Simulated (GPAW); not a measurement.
# 1T-NiCl2 monolayer in an electric field, part 2 of 2

Aim: the dipole that a field along the normal induces in 1T-NiCl2 monolayer.

GPAW 26.7.0; GPAW, PAW setups; layer in a repeated cell with vacuum, relaxation of atoms and in-plane cell (the session's first sound run).

So far. Step 4 (In a field): The dipole is now -0.0474 e Å, against 4.0e-4 in the run without a field. Step 5 (Field on): The dipole is now -0.0237 e Å, against 4.0e-4 in the run without a field.

**8. Field on**

Level of this step: GPAW, PAW setups; slab in vacuum (GPAW).

Contents of run.py:

```python
import json
import numpy as np
from ase import Atoms
from gpaw import GPAW, PW
from gpaw.external import ConstantElectricField

slab = Atoms(
    ['Cl', 'Ni', 'Cl'],
    positions=[
        [1.74914, 1.00986, 9.00000],
        [0.00000, -0.00000, 10.31107],
        [-0.00000, 2.01974, 11.62214]],
    cell=[[3.49828, -0.0, 0.0], [-1.74914, 3.0296, 0.0], [0.0, 0.0, 20.6221]],
    pbc=[True, True, False],
    magmoms=[0.0, 2.0, 0.0])

slab.calc = GPAW(mode=PW(400), xc='PBE', kpts={'size': (9, 9, 1), 'gamma': True},
                 occupations={'name': 'fermi-dirac', 'width': 0.05}, nbands='160%',
                 convergence={'density': 1e-05}, maxiter=200,
                 poissonsolver={'dipolelayer': 'xy'},
                 external=ConstantElectricField(0.1, [0, 0, 1]),
                 symmetry={'tolerance': 1e-3}, txt='slab.txt')
result = {}
energy = slab.get_potential_energy()
fermi = slab.calc.get_fermi_level()
v = slab.calc.get_electrostatic_potential().mean((0, 1)) - fermi
n = slab.calc.get_pseudo_density().mean((0, 1))
L = slab.cell[2, 2]
z = np.arange(len(v)) * L / len(v)
low, high = slab.positions[:, 2].min(), slab.positions[:, 2].max()
below, above = np.interp([low - 6.8, high + 6.8], z, v)
slopes = [np.interp(x, z, np.gradient(v, z)) for x in (low - 6.8, high + 6.8)]
eps = np.array([[slab.calc.get_eigenvalues(k, s) for k in range(len(slab.calc.get_ibz_k_points()))]
                for s in range(slab.calc.get_number_of_spins())]) - fermi
top, bottom = eps[eps < 0].max(), eps[eps > 0].min()
dipole = slab.get_dipole_moment()[2]
print(f'energy {energy:.4f} eV, Fermi level {fermi:.4f} eV, dipole {dipole:.5f} e A')
print(f'potential 6.8 A off the faces, from the Fermi level: lower {below:.4f} eV, upper {above:.4f} eV')
print(f'slope of the potential there: lower {slopes[0]:.5f}, upper {slopes[1]:.5f} eV/A')
print(f'nearest levels on the mesh: {top:.4f} and {bottom:.4f} eV')
print('magnetic moment', round(slab.get_magnetic_moment(), 3))
result.update(energy=energy, fermi=fermi, dipole=dipole, below=below, above=above, slopes=slopes, edges=[top, bottom],
              z=z.tolist(), v=v.tolist(), n=n.tolist(), positions=slab.positions.tolist(),
              forces=slab.get_forces(apply_constraint=False).tolist(), moments=slab.get_magnetic_moments().tolist())
json.dump(result, open('result.json', 'w'))
```

Started as:

```bash
OMP_NUM_THREADS=1 OPENBLAS_NUM_THREADS=1 python run.py
```

The program printed:

```text
energy -12.6458 eV, Fermi level -3.3908 eV, dipole 0.02372 e A
potential 6.8 A off the faces, from the Fermi level: lower 6.2393 eV, upper 5.8343 eV
slope of the potential there: lower -0.00001, upper 0.00001 eV/A
nearest levels on the mesh: -0.5780 and 0.6427 eV
magnetic moment 2.0
```

The job ended after 3.4 min (1 thread of Arm Neoverse V2, shared host; peak memory 0.38 GiB).

The dipole is now 0.0237 e Å, against 4.0e-4 in the run without a field.

**9. Field on**

Edit run.py of step 8 so:

```diff
@@ -20,3 +20,3 @@
                  poissonsolver={'dipolelayer': 'xy'},
-                 external=ConstantElectricField(0.1, [0, 0, 1]),
+                 external=ConstantElectricField(0.2, [0, 0, 1]),
                  symmetry={'tolerance': 1e-3}, txt='slab.txt')
```

The program printed:

```text
energy -12.6494 eV, Fermi level -3.3916 eV, dipole 0.04745 e A
potential 6.8 A off the faces, from the Fermi level: lower 6.4429 eV, upper 5.6328 eV
slope of the potential there: lower -0.00001, upper 0.00001 eV/A
nearest levels on the mesh: -0.5778 and 0.6426 eV
magnetic moment 2.0
```

It took 3.6 min on 1 thread; peak memory 0.38 GiB.

The dipole is now 0.0474 e Å, against 4.0e-4 in the run without a field.

**10. In a field**

Edit run.py of step 9 so:

```diff
@@ -20,3 +20,3 @@
                  poissonsolver={'dipolelayer': 'xy'},
-                 external=ConstantElectricField(0.2, [0, 0, 1]),
+                 external=ConstantElectricField(0.3, [0, 0, 1]),
                  symmetry={'tolerance': 1e-3}, txt='slab.txt')
```

The program printed:

```text
energy -12.6553 eV, Fermi level -3.3928 eV, dipole 0.07119 e A
potential 6.8 A off the faces, from the Fermi level: lower 6.6474 eV, upper 5.4320 eV
slope of the potential there: lower -0.00001, upper 0.00001 eV/A
nearest levels on the mesh: -0.5776 and 0.6424 eV
magnetic moment 2.0
```

Run time: 3.9 min. Hardware: 1 thread; peak memory 0.38 GiB.

Electrostatic potential energy of an electron (without an applied field's), less the Fermi level, planar mean against z:

| z (Å) | electrostatic potential energy of an electron (without an applied field's), less the Fermi level, planar mean (eV) |
| --- | --- |
| 0 | 6.04 |
| 1 | 6.65 |
| 2 | 6.65 |
| 3 | 6.65 |
| 4 | 6.65 |
| 5 | 6.65 |
| 6 | 6.64 |
| 7 | 6.59 |
| 8 | 5.09 |
| 9 | -14.0 |
| 10 | -5.89 |
| 11 | -4.04 |
| 12 | -5.46 |
| 13 | 5.05 |
| 14 | 5.42 |
| 15 | 5.43 |
| 16 | 5.43 |
| 17 | 5.43 |
| 18 | 5.43 |
| 19 | 5.43 |
| 20 | 5.43 |

The dipole is now 0.0712 e Å, against 4.0e-4 in the run without a field.

**11. The series**

The members are put on one axis.

This step: induced dipole against applied field (GPAW 26.7.0).

The dipole along the normal by field:

| field (V/Å) | dipole along the normal (e·Å) |
| --- | --- |
| -0.200 | -0.0474 |
| -0.100 | -0.0237 |
| -0.050 | -0.0119 |
| 0.000 | 4.0e-4 |
| 0.050 | 0.0119 |
| 0.100 | 0.0237 |
| 0.200 | 0.0474 |
| 0.300 | 0.0712 |

**12. Summary of results**

| Property | Result |
| --- | --- |
| work function, upper and lower face (Fermi level placed in the gap by the smearing) | 6.033 and 6.040 eV |
| ionisation energy from the upper face (highest filled level on the mesh) | 6.61 eV |
| electron affinity from the upper face (lowest empty Kohn-Sham level on the mesh) | 5.39 eV |
| dipole along the normal | 4.0e-4 e Å |
| induced dipole per field | 0.237 e Å per V/Å |
| out-of-plane polarisability per area, α/(ε0 A) | 4.05 Å |

In words: The field induces 0.237 e Å per V/Å, a polarisable thickness α/(ε0 A) of 4.05 Å beside 2.62 Å between the outermost nuclei. A perfect conductor would give the distance between its two image planes; a dielectric of thickness t gives t(1 - 1/ε). The levels nearest the Fermi level on the mesh lie 1.23 eV apart, so the slab is gapped there: the smearing puts the Fermi level inside the gap, and from either face the ionisation energy is the work function plus 0.58 eV. Both are Kohn-Sham levels on the mesh, and semilocal gaps are too small, so the affinity tends to come out too large and the ionisation energy too small. The induced dipole is linear in the field over this range. The small printed dipole stands for a step of -6.9 meV from the lower to the upper face, and the probes find -6.5 meV; values this small are near the numerical noise of both. One magnetic start was tried; another order may lie lower. The layer's cell and atoms come from the relaxation; spin-orbit coupling and temperature are left out.

[Logs are printed without paths, hosts, clocks, repeated set-up lines and the standing remarks that a program may print on its own settings, such as how far it seeks lower states.]

[Hosts, paths, dates, database ids (printed as entryN), source tags and the programs' standing remarks are cut or masked in the printed files.]
